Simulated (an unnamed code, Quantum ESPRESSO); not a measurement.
# Ti2NO2 MXene, 1 layer: response to a perpendicular field, part 3 of 6

Aim: how Ti2NO2 MXene, 1 layer screens a field along its normal, and what the field does to its bands.

Quantum ESPRESSO 7.5; plane-wave DFT, PBE, GBRV ultrasoft pseudopotentials; geometry and cross-check by the unnamed code with PAW datasets.

So far. Step 3 (SCF with pw.x: no field): The run needed 16 iterations to bring the estimated error under 1e-09 Ry; the largest force on any atom, held or free, is 0.03 eV/Å. Step 4 (Potential by pp.x): The vacuum is flat to 0.1 meV/Å, so its level is well defined. Inside the slab the curve depends on the local part of the pseudopotentials; only the vacuum level has a meaning of its own.

## 5. Bands along a path: no field

A bands run reads the converged density and follows the path given under K_POINTS.

f0.bands.in reads:

```
&control
  prefix = 'f0.bands'
  outdir = './out'
  pseudo_dir = './pseudo'
  calculation = 'bands'
  tefield = .true.
  dipfield = .true.
/
&system
  ibrav = 0
  nat = 5
  ntyp = 3
  ecutwfc = 40
  ecutrho = 200
  occupations = 'smearing'
  smearing = 'fd'
  degauss = 0.004
  edir = 3
  emaxpos = 0.97
  eopreg = 0.04
  eamp = 0.0
  nbnd = 26
/
&electrons
  conv_thr = 1e-07
  mixing_beta = 0.4
  electron_maxstep = 120
  mixing_mode = 'local-TF'
/
ATOMIC_SPECIES
  O   15.9990  o_pbe_v1.2.uspp.F.UPF
  Ti  47.8670  ti_pbe_v1.4.uspp.F.UPF
  N   14.0070  n_pbe_v1.2.uspp.F.UPF
CELL_PARAMETERS angstrom
  2.99865505084287 -0.00000000000000 0.00000000000000
  -1.49932752542144 2.59691145121644 -0.00000000000000
  0.00000000000000 -0.00000000000000 21.71584133400000
ATOMIC_POSITIONS crystal
  O   0.333333333333 0.666666666667 0.398344859089
  Ti  0.666666666667 0.333333333333 0.441682227255
  N   -0.000000000000 -0.000000000000 0.499999999493
  Ti  0.333333333333 0.666666666667 0.558317773353
  O   0.666666666667 0.333333333333 0.601655140810
K_POINTS crystal_b
4
  0.0000000000 0.0000000000 0.0000000000 14
  0.5000000000 0.0000000000 0.0000000000 14
  0.3333333333 0.3333333333 0.0000000000 14
  0.0000000000 0.0000000000 0.0000000000 1
```

Command:

```console
cp -r out/f0.save out/f0.bands.save
cp out/f0.xml out/f0.bands.xml
OMP_NUM_THREADS=1 mpirun -n 4 pw.x -nk 4 -in f0.bands.in > f0.bands.out
```

The program printed:

```text
[banner, memory and clock lines left out]
Program PWSCF v.7.5 starts

          URL

     Presently no symmetry can be used with electric field

     Atomic positions and unit cell read from directory:
     ./out/f0.bands.save/

     G-vector sticks info

     bravais-lattice index     =            0
     lattice parameter (alat)  =       5.6666  a.u.
     unit-cell volume          =    1141.1873 (a.u.)^3
     number of atoms/cell      =            5
     number of atomic types    =            3
     number of electrons       =        41.00
     number of Kohn-Sham states=           26
     kinetic-energy cutoff     =      40.0000  Ry
     charge density cutoff     =     200.0000  Ry
     Exchange-correlation= SLA  PW   PBE  PBE
                           (   1   4   3   4   0   0   0)

     celldm(1)=   5.666637  celldm(2)=   0.000000  celldm(3)=   0.000000
     celldm(4)=   0.000000  celldm(5)=   0.000000  celldm(6)=   0.000000

     crystal axes: (cart. coord. in units of alat)
               a(1) = (   1.000000  -0.000000   0.000000 )
               a(2) = (  -0.500000   0.866025  -0.000000 )
               a(3) = (   0.000000  -0.000000   7.241860 )

     reciprocal axes: (cart. coord. in units 2 pi/alat)
               b(1) = (  1.000000  0.577350  0.000000 )
               b(2) = (  0.000000  1.154701  0.000000 )
               b(3) = (  0.000000  0.000000  0.138086 )

     PseudoPot. # 1 for O  read from file:
     ./pseudo/o_pbe_v1.2.uspp.F.UPF
     Pseudo is Ultrasoft + core correction, Zval =  6.0
     Generated by new atomic code, or converted to UPF format
     Using radial grid of  737 points,  5 beta functions with:
                l(1) =   0
                l(2) =   0
                l(3) =   1
                l(4) =   1
                l(5) =   2
     Q(r) pseudized with  8 coefficients,  rinner =    0.900   0.900   0.900
                                                       0.900   0.900

     PseudoPot. # 2 for Ti read from file:
     ./pseudo/ti_pbe_v1.4.uspp.F.UPF
     Pseudo is Ultrasoft + core correction, Zval = 12.0
     Generated by new atomic code, or converted to UPF format
     Using radial grid of  851 points,  6 beta functions with:
                l(1) =   0
                l(2) =   0
                l(3) =   1
                l(4) =   1
                l(5) =   2
                l(6) =   2
     Q(r) pseudized with  6 coefficients,  rinner =    1.000   1.000   1.000
                                                       1.000   1.000

     PseudoPot. # 3 for N  read from file:
     ./pseudo/n_pbe_v1.2.uspp.F.UPF
     Pseudo is Ultrasoft + core correction, Zval =  5.0
     Generated by new atomic code, or converted to UPF format
     Using radial grid of  729 points,  4 beta functions with:
                l(1) =   0
                l(2) =   0
                l(3) =   1
                l(4) =   1
     Q(r) pseudized with  8 coefficients,  rinner =    0.900   0.900   0.900

     atomic species   valence    mass     pseudopotential
     O                 6.00    15.99900     O ( 1.00)
     Ti               12.00    47.86700     Ti( 1.00)
     N                 5.00    14.00700     N ( 1.00)

     No symmetry found

   Cartesian axes

     site n.     atom                  positions (alat units)
         1        O      tau(   1) = (  -0.0000000   0.5773503   2.8847579  )
         2        Ti     tau(   2) = (   0.5000000   0.2886751   3.1986010  )
         3        N      tau(   3) = (   0.0000000   0.0000000   3.6209302  )
         4        Ti     tau(   4) = (  -0.0000000   0.5773503   4.0432594  )
         5        O      tau(   5) = (   0.5000000   0.2886751   4.3571026  )

     number of k points=    43  Fermi-Dirac smearing, width (Ry)=  0.0040
                       cart. coord. in units 2pi/alat
        k(    1) = (   0.0000000   0.0000000   0.0000000), wk =   0.0465116
        k(    2) = (   0.0357143   0.0206197   0.0000000), wk =   0.0465116
        k(    3) = (   0.0714286   0.0412393   0.0000000), wk =   0.0465116
        k(    4) = (   0.1071429   0.0618590   0.0000000), wk =   0.0465116
        k(    5) = (   0.1428571   0.0824786   0.0000000), wk =   0.0465116
        k(    6) = (   0.1785714   0.1030983   0.0000000), wk =   0.0465116
        k(    7) = (   0.2142857   0.1237179   0.0000000), wk =   0.0465116
        k(    8) = (   0.2500000   0.1443376   0.0000000), wk =   0.0465116
        k(    9) = (   0.2857143   0.1649572   0.0000000), wk =   0.0465116
        k(   10) = (   0.3214286   0.1855769   0.0000000), wk =   0.0465116
        k(   11) = (   0.3571429   0.2061965   0.0000000), wk =   0.0465116
        k(   12) = (   0.3928571   0.2268162   0.0000000), wk =   0.0465116
        k(   13) = (   0.4285714   0.2474358   0.0000000), wk =   0.0465116
        k(   14) = (   0.4642857   0.2680555   0.0000000), wk =   0.0465116
        k(   15) = (   0.5000000   0.2886751   0.0000000), wk =   0.0465116
        k(   16) = (   0.4880952   0.3092948   0.0000000), wk =   0.0465116
        k(   17) = (   0.4761905   0.3299144   0.0000000), wk =   0.0465116
        k(   18) = (   0.4642857   0.3505341   0.0000000), wk =   0.0465116
        k(   19) = (   0.4523810   0.3711537   0.0000000), wk =   0.0465116
        k(   20) = (   0.4404762   0.3917734   0.0000000), wk =   0.0465116
        k(   21) = (   0.4285714   0.4123930   0.0000000), wk =   0.0465116
        k(   22) = (   0.4166667   0.4330127   0.0000000), wk =   0.0465116
        k(   23) = (   0.4047619   0.4536324   0.0000000), wk =   0.0465116
        k(   24) = (   0.3928571   0.4742520   0.0000000), wk =   0.0465116
        k(   25) = (   0.3809524   0.4948717   0.0000000), wk =   0.0465116
        k(   26) = (   0.3690476   0.5154913   0.0000000), wk =   0.0465116
        k(   27) = (   0.3571429   0.5361110   0.0000000), wk =   0.0465116
        k(   28) = (   0.3452381   0.5567306   0.0000000), wk =   0.0465116
        k(   29) = (   0.3333333   0.5773503   0.0000000), wk =   0.0465116
        k(   30) = (   0.3095238   0.5361110   0.0000000), wk =   0.0465116
        k(   31) = (   0.2857143   0.4948717   0.0000000), wk =   0.0465116
        k(   32) = (   0.2619048   0.4536324   0.0000000), wk =   0.0465116
        k(   33) = (   0.2380952   0.4123930   0.0000000), wk =   0.0465116
        k(   34) = (   0.2142857   0.3711537   0.0000000), wk =   0.0465116
        k(   35) = (   0.1904762   0.3299144   0.0000000), wk =   0.0465116
        k(   36) = (   0.1666667   0.2886751   0.0000000), wk =   0.0465116
        k(   37) = (   0.1428571   0.2474358   0.0000000), wk =   0.0465116
        k(   38) = (   0.1190476   0.2061965   0.0000000), wk =   0.0465116
[...]
k = 0.4643 0.3505 0.0000 (  4888 PWs)   bands (ev):

   -58.2221 -58.2110 -34.8966 -34.8301 -34.4870 -34.4812 -34.4278 -34.3934
   -18.7324 -18.7043 -15.0213  -7.4094  -5.9695  -5.7965  -5.2857  -4.8233
    -4.5230  -4.4042  -3.6579  -3.3619  -0.3054   0.9650   1.4509   1.7343
     1.7510   1.8325

          k = 0.4524 0.3712 0.0000 (  4890 PWs)   bands (ev):

   -58.2212 -58.2106 -34.8893 -34.8245 -34.5007 -34.4797 -34.4390 -34.3933
   -18.7250 -18.6995 -15.0190  -7.3551  -5.9680  -5.7854  -5.2825  -4.9040
    -4.5269  -4.3774  -3.7471  -3.3591  -0.2199   0.9639   1.4068   1.7351
     1.7383   1.8282

          k = 0.4405 0.3918 0.0000 (  4886 PWs)   bands (ev):

   -58.2202 -58.2101 -34.8800 -34.8174 -34.5175 -34.4795 -34.4510 -34.3936
   -18.7161 -18.6939 -15.0158  -7.2868  -5.9664  -5.7731  -5.2881  -4.9830
    -4.5345  -4.3559  -3.8356  -3.3663  -0.1247   0.9658   1.3547   1.7183
     1.7373   1.8298

          k = 0.4286 0.4124 0.0000 (  4888 PWs)   bands (ev):

   -58.2190 -58.2096 -34.8688 -34.8091 -34.5368 -34.4854 -34.4587 -34.3943
   -18.7063 -18.6876 -15.0117  -7.2054  -5.9648  -5.7618  -5.3105  -5.0544
    -4.5452  -4.3400  -3.9099  -3.3871  -0.0263   0.9710   1.2965   1.6958
     1.7418   1.8351

          k = 0.4167 0.4330 0.0000 (  4872 PWs)   bands (ev):

   -58.2177 -58.2091 -34.8560 -34.7997 -34.5581 -34.5003 -34.4588 -34.3955
   -18.6961 -18.6809 -15.0067  -7.1125  -5.9636  -5.7539  -5.3580  -5.1127
    -4.5550  -4.3298  -3.9605  -3.4230   0.0703   0.9777   1.2342   1.6758
     1.7497   1.8415

          k = 0.4048 0.4536 0.0000 (  4878 PWs)   bands (ev):

   -58.2163 -58.2087 -34.8415 -34.7894 -34.5809 -34.5194 -34.4553 -34.3972
   -18.6859 -18.6742 -15.0009  -7.0096  -5.9638  -5.7522  -5.4342  -5.1531
    -4.5582  -4.3265  -3.9852  -3.4730   0.1617   0.9828   1.1694   1.6626
     1.7616   1.8477

          k = 0.3929 0.4743 0.0000 (  4866 PWs)   bands (ev):

   -58.2149 -58.2083 -34.8256 -34.7787 -34.6046 -34.5398 -34.4505 -34.3995
   -18.6763 -18.6678 -14.9944  -6.8986  -5.9677  -5.7582  -5.5345  -5.1725
    -4.5517  -4.3314  -3.9870  -3.5337   0.2460   0.9829   1.1043   1.6582
     1.7770   1.8532

          k = 0.3810 0.4949 0.0000 (  4872 PWs)   bands (ev):

   -58.2135 -58.2080 -34.8086 -34.7682 -34.6286 -34.5600 -34.4450 -34.4024
   -18.6678 -18.6620 -14.9876  -6.7816  -5.9808  -5.7711  -5.6451  -5.1713
    -4.5368  -4.3464  -3.9714  -3.6001   0.3225   0.9758   1.0408   1.6625
     1.7950   1.8575

          k = 0.3690 0.5155 0.0000 (  4856 PWs)   bands (ev):

   -58.2121 -58.2079 -34.7907 -34.7585 -34.6520 -34.5784 -34.4392 -34.4060
   -18.6607 -18.6571 -14.9811  -6.6611  -6.0166  -5.7878  -5.7425  -5.1537
    -4.5175  -4.3722  -3.9432  -3.6662   0.3905   0.9618   0.9822   1.6723
     1.8137   1.8605

          k = 0.3571 0.5361 0.0000 (  4862 PWs)   bands (ev):

   -58.2109 -58.2080 -34.7726 -34.7508 -34.6739 -34.5935 -34.4331 -34.4102
   -18.6553 -18.6534 -14.9754  -6.5396  -6.0913  -5.8042  -5.8018  -5.1269
    -4.4975  -4.4071  -3.9070  -3.7270   0.4476   0.9338   0.9430   1.6832
     1.8311   1.8619

          k = 0.3452 0.5567 0.0000 (  4848 PWs)   bands (ev):

   -58.2098 -58.2083 -34.7559 -34.7465 -34.6922 -34.6035 -34.4269 -34.4151
   -18.6519 -18.6512 -14.9713  -6.4204  -6.1959  -5.8250  -5.8164  -5.1011
    -4.4798  -4.4432  -3.8663  -3.7796   0.4878   0.9042   0.9228   1.6913
     1.8453   1.8607

          k = 0.3333 0.5774 0.0000 (  4860 PWs)   bands (ev):

   -58.2090 -58.2089 -34.7466 -34.7465 -34.7007 -34.6069 -34.4209 -34.4208
   -18.6506 -18.6505 -14.9697  -6.3070  -6.3070  -5.8299  -5.8212  -5.0895
    -4.4663  -4.4663  -3.8245  -3.8244   0.5025   0.9041   0.9042   1.6941
     1.8553   1.8554

          k = 0.3095 0.5361 0.0000 (  4848 PWs)   bands (ev):

   -58.2111 -58.2079 -34.7623 -34.7571 -34.6744 -34.5953 -34.4344 -34.4092
   -18.6548 -18.6544 -14.9777  -6.4979  -6.1208  -5.8207  -5.7950  -5.1445
    -4.4551  -4.4206  -3.9000  -3.7472   0.4559   0.8812   0.9929   1.6834
     1.8276   1.8632

          k = 0.2857 0.4949 0.0000 (  4832 PWs)   bands (ev):

   -58.2148 -58.2082 -34.7804 -34.7700 -34.6327 -34.5690 -34.4511 -34.3988
   -18.6673 -18.6672 -15.0058  -6.6108  -6.0390  -5.8048  -5.7022  -5.2532
    -4.4650  -4.2635  -3.9695  -3.6911   0.3669   0.8840   1.1282   1.6521
     1.7818   1.8626

          k = 0.2619 0.4536 0.0000 (  4842 PWs)   bands (ev):

   -58.2201 -58.2100 -34.7854 -34.7748 -34.5900 -34.5371 -34.4707 -34.3905
   -18.6891 -18.6884 -15.0570  -6.6271  -6.0757  -5.7899  -5.5776  -5.3090
    -4.4911  -4.1075  -3.9847  -3.6658   0.2781   0.9075   1.2374   1.5868
     1.7525   1.8630

          k = 0.2381 0.4124 0.0000 (  4852 PWs)   bands (ev):

   -58.2270 -58.2132 -34.7749 -34.7671 -34.5492 -34.5039 -34.4923 -34.3843
   -18.7207 -18.7183 -15.1295  -6.5443  -6.1860  -5.7768  -5.4826  -5.2806
    -4.5251  -4.1396  -3.7770  -3.6769   0.1997   0.9370   1.2927   1.4847
     1.7648   1.8529

          k = 0.2143 0.3712 0.0000 (  4860 PWs)   bands (ev):

   -58.2352 -58.2179 -34.7488 -34.7455 -34.5240 -34.5030 -34.4718 -34.3805
   -18.7636 -18.7568 -15.2166  -6.3777  -6.3129  -5.7557  -5.4517  -5.2069
    -4.5588  -4.1652  -3.7263  -3.5235   0.1290   0.9525   1.3132   1.3767
     1.8026   1.8056

          k = 0.1905 0.3299 0.0000 (  4874 PWs)   bands (ev):

   -58.2446 -58.2238 -34.7108 -34.7092 -34.5447 -34.4721 -34.4421 -34.3788
   -18.8193 -18.8032 -15.3079  -6.4217  -6.1788  -5.6868  -5.4832  -5.1519
    -4.5850  -4.1164  -3.8116  -3.2598   0.0620   0.9221   1.3046   1.3266
     1.7178   1.8385

          k = 0.1667 0.2887 0.0000 (  4892 PWs)   bands (ev):

   -58.2547 -58.2306 -34.6655 -34.6608 -34.5669 -34.4412 -34.4160 -34.3781
   -18.8886 -18.8564 -15.3928  -6.5024  -6.0496  -5.5495  -5.4900  -5.1602
    -4.5942  -3.9674  -3.9244  -3.0005   0.0038   0.8264   1.2861   1.3250
     1.6163   1.8529

          k = 0.1429 0.2474 0.0000 (  4881 PWs)   bands (ev):

   -58.2651 -58.2380 -34.6260 -34.6132 -34.5675 -34.4143 -34.3966 -34.3753
   -18.9701 -18.9141 -15.4627  -6.5625  -6.0049  -5.6132  -5.2264  -5.2057
    -4.5613  -4.0398  -3.7331  -2.7691  -0.0299   0.6952   1.2509   1.2701
     1.5493   1.8539

          k = 0.1190 0.2062 0.0000 (  4889 PWs)   bands (ev):

   -58.2751 -58.2453 -34.6358 -34.5587 -34.5186 -34.3917 -34.3894 -34.3639
   -19.0597 -18.9735 -15.5136  -6.6201  -5.9836  -5.6419  -5.3148  -5.0131
    -4.4943  -4.0365  -3.4473  -2.5979  -0.0238   0.5591   1.0908   1.1972
     1.5070   1.8760

          k = 0.0952 0.1650 0.0000 (  4883 PWs)   bands (ev):

   -58.2842 -58.2521 -34.6551 -34.5081 -34.4593 -34.3868 -34.3734 -34.3495
   -19.1505 -19.0307 -15.5457  -6.6886  -5.9565  -5.6409  -5.3703  -4.9635
    -4.5757  -3.7161  -3.1414  -2.5182   0.0265   0.4261   0.8886   1.0741
     1.4355   1.9334

          k = 0.0714 0.1237 0.0000 (  4895 PWs)   bands (ev):

   -58.2919 -58.2581 -34.6727 -34.4692 -34.4051 -34.3797 -34.3593 -34.3376
   -19.2339 -19.0815 -15.5625  -6.7644  -5.9147  -5.6703  -5.3201  -4.9712
    -4.7350  -3.2556  -2.8470  -2.5386   0.1025   0.2846   0.6837   0.9653
     1.3209   2.0077

          k = 0.0476 0.0825 0.0000 (  4885 PWs)   bands (ev):

   -58.2978 -58.2626 -34.6863 -34.4477 -34.3651 -34.3632 -34.3483 -34.3291
   -19.3011 -19.1215 -15.5692  -6.8329  -5.8603  -5.7258  -5.1894  -4.9922
    -4.8933  -2.8031  -2.6799  -2.5471   0.1264   0.1345   0.5641   0.9106
     1.1725   2.0767

          k = 0.0238 0.0412 0.0000 (  4871 PWs)   bands (ev):

   -58.3015 -58.2655 -34.6948 -34.4397 -34.3498 -34.3461 -34.3319 -34.3244
   -19.3447 -19.1472 -15.5709  -6.8800  -5.8076  -5.7686  -5.0623  -5.0265
    -4.9972  -2.7732  -2.4548  -2.3841   0.0122   0.0288   0.6246   0.8953
     1.0079   2.1238

          k = 0.0000 0.0000 0.0000 (  4871 PWs)   bands (ev):

   -58.3027 -58.2664 -34.6977 -34.4378 -34.3435 -34.3435 -34.3231 -34.3231
   -19.3598 -19.1561 -15.5710  -6.8966  -5.7841  -5.7841  -5.0680  -5.0093
    -5.0093  -2.8216  -2.3184  -2.3184  -0.0357  -0.0357   0.7197   0.8935
     0.8935   2.1403

     XML data file, pseudopotentials, collected wavefunctions

[key lines of the parts left out:]
Dipole field          0.0000 Ry au,
```

Band numbers count within the set of bands kept for display. The electronic bands at the labelled points (eV, zero at the Fermi level; # counts the bands kept):

```
  point     #6     #7     #8     #9    #10   #11   #12   #13
      Γ  -4.96  -2.77  -2.27  -2.27   0.02  0.02  0.77  0.94
halfway  -4.75  -4.05  -3.33  -2.83  -0.17  0.87  1.09  1.55
      M  -4.47  -4.43  -3.46  -3.33  -0.38  1.02  1.56  1.78
halfway  -4.50  -4.28  -3.91  -3.37   0.12  1.03  1.29  1.73
      K  -4.42  -4.42  -3.77  -3.77   0.55  0.96  0.96  1.75
halfway  -4.54  -3.92  -3.87  -2.95   0.06  0.88  1.34  1.38
      Γ  -4.96  -2.77  -2.27  -2.27   0.02  0.02  0.77  0.94
```

## 6. Ground state: field 0.1 V/Å

eamp is the field in Hartree atomic units (1 a.u. = 51.42 V/Å). With dipfield on, it is the field in the vacuum beside an isolated sheet. The run starts from the density of the one before.

f1.in reads:

```
&control
  prefix = 'f1'
  outdir = './out'
  pseudo_dir = './pseudo'
  calculation = 'scf'
  tprnfor = .true.
  tefield = .true.
  dipfield = .true.
/
&system
  ibrav = 0
  nat = 5
  ntyp = 3
  ecutwfc = 40
  ecutrho = 200
  occupations = 'smearing'
  smearing = 'fd'
  degauss = 0.004
  edir = 3
  emaxpos = 0.97
  eopreg = 0.04
  eamp = 0.00194469
/
&electrons
  conv_thr = 1e-09
  mixing_beta = 0.4
  electron_maxstep = 120
  mixing_mode = 'plain'
  startingpot = 'file'
/
ATOMIC_SPECIES
  O   15.9990  o_pbe_v1.2.uspp.F.UPF
  Ti  47.8670  ti_pbe_v1.4.uspp.F.UPF
  N   14.0070  n_pbe_v1.2.uspp.F.UPF
CELL_PARAMETERS angstrom
  2.99865505084287 -0.00000000000000 0.00000000000000
  -1.49932752542144 2.59691145121644 -0.00000000000000
  0.00000000000000 -0.00000000000000 21.71584133400000
ATOMIC_POSITIONS crystal
  O   0.333333333333 0.666666666667 0.398344859089
  Ti  0.666666666667 0.333333333333 0.441682227255
  N   -0.000000000000 -0.000000000000 0.499999999493
  Ti  0.333333333333 0.666666666667 0.558317773353
  O   0.666666666667 0.333333333333 0.601655140810
K_POINTS automatic
  12 12 1 0 0 0
```

Command:

```console
cp -r out/f0.save out/f1.save
OMP_NUM_THREADS=1 mpirun -n 4 pw.x -nk 4 -in f1.in > f1.out
```

The program printed:

```text
[banner, memory and clock lines left out]
Program PWSCF v.7.5 starts
[...]
number of electrons       =        41.00
     number of Kohn-Sham states=           25
     kinetic-energy cutoff     =      40.0000  Ry
     charge density cutoff     =     200.0000  Ry
[...]
number of k points=    74  Fermi-Dirac smearing, width (Ry)=  0.0040
[...]
Dense  grid:    54527 G-vectors     FFT dimensions: (  25,  25, 192)
[...]
The initial density is read from file :
[...]
negative rho (up, down):  5.287E-03 0.000E+00
[...]
Starting wfcs are   32 randomized atomic wfcs
[...]
negative rho (up, down):  5.284E-03 0.000E+00
[...]
estimated scf accuracy    <       0.03411039 Ry
[...]
negative rho (up, down):  5.264E-03 0.000E+00
[...]
estimated scf accuracy    <       1.33372180 Ry
[...]
negative rho (up, down):  5.276E-03 0.000E+00
[...]
estimated scf accuracy    <       0.00667731 Ry
[...]
negative rho (up, down):  5.284E-03 0.000E+00
[...]
estimated scf accuracy    <       0.00151023 Ry
[...]
negative rho (up, down):  5.286E-03 0.000E+00
[...]
estimated scf accuracy    <       0.00003069 Ry
[...]
negative rho (up, down):  5.286E-03 0.000E+00
[...]
estimated scf accuracy    <       0.00000855 Ry
[...]
negative rho (up, down):  5.284E-03 0.000E+00
[...]
estimated scf accuracy    <       0.00000925 Ry
[...]
negative rho (up, down):  5.285E-03 0.000E+00
[...]
estimated scf accuracy    <       0.00000484 Ry
[...]
negative rho (up, down):  5.286E-03 0.000E+00
[...]
estimated scf accuracy    <       0.00000238 Ry
[...]
negative rho (up, down):  5.287E-03 0.000E+00
[...]
estimated scf accuracy    <       0.00000035 Ry
[...]
negative rho (up, down):  5.287E-03 0.000E+00
[...]
estimated scf accuracy    <          5.0E-09 Ry
[...]
negative rho (up, down):  5.287E-03 0.000E+00
[...]
estimated scf accuracy    <       0.00000002 Ry
[...]
negative rho (up, down):  5.287E-03 0.000E+00
[...]
estimated scf accuracy    <          2.5E-09 Ry
[...]
negative rho (up, down):  5.287E-03 0.000E+00
[...]
Computed dipole along edir(3) :
        Dipole                0.0444 Ry au,          0.1129 Debye
        Dipole field          0.0005 Ry au,
        E field amplitude [Ha a.u.]:  1.9447E-03
        Potential amp.        0.1147 Ry
        Total length         39.3955 bohr
[...]
the Fermi energy is    -0.0352 ev
!    total energy              =    -323.83575713 Ry
     estimated scf accuracy    <          2.1E-10 Ry
     smearing contrib. (-TS)   =      -0.00231905 Ry
     internal energy E=F+TS    =    -323.83343808 Ry
[...]
one-electron contribution =   -2969.19772414 Ry
     hartree contribution      =    1485.82832205 Ry
     xc contribution           =     -56.15569649 Ry
     ewald contribution        =    1215.69181150 Ry
     electric field correction =      -0.00015100 Ry
     convergence has been achieved in  14 iterations
     negative rho (up, down):  5.287E-03 0.000E+00
[...]
Total force =     0.003179     Total SCF correction =     0.000069
[...]
```

This step gave:

| Quantity | Value |
| --- | --- |
| free energy | -4406.0099 eV |
| energy at zero smearing | -4405.9942 eV |
| Fermi energy | -0.0352 eV |
| dipole along the normal | 0.02351 e·Å |

The dipole goes from 0.0000 to 0.0235 e Å, 0.2351 e Å per V/Å.

(Continued in part 4 of 6.)

[Logs are printed without paths, hosts, clocks, repeated set-up lines and the standing remarks that a program may print on its own settings, such as how far it seeks lower states.]

[Hosts, paths, dates, database ids (printed as entryN), source tags and the programs' standing remarks are cut or masked in the printed files.]

[Maps of the electrostatic potential energy from the unnamed code leave out the sawtooth potential of an applied field or a dipole correction, so their vacuum need not be flat; planar profiles and work functions include it.]
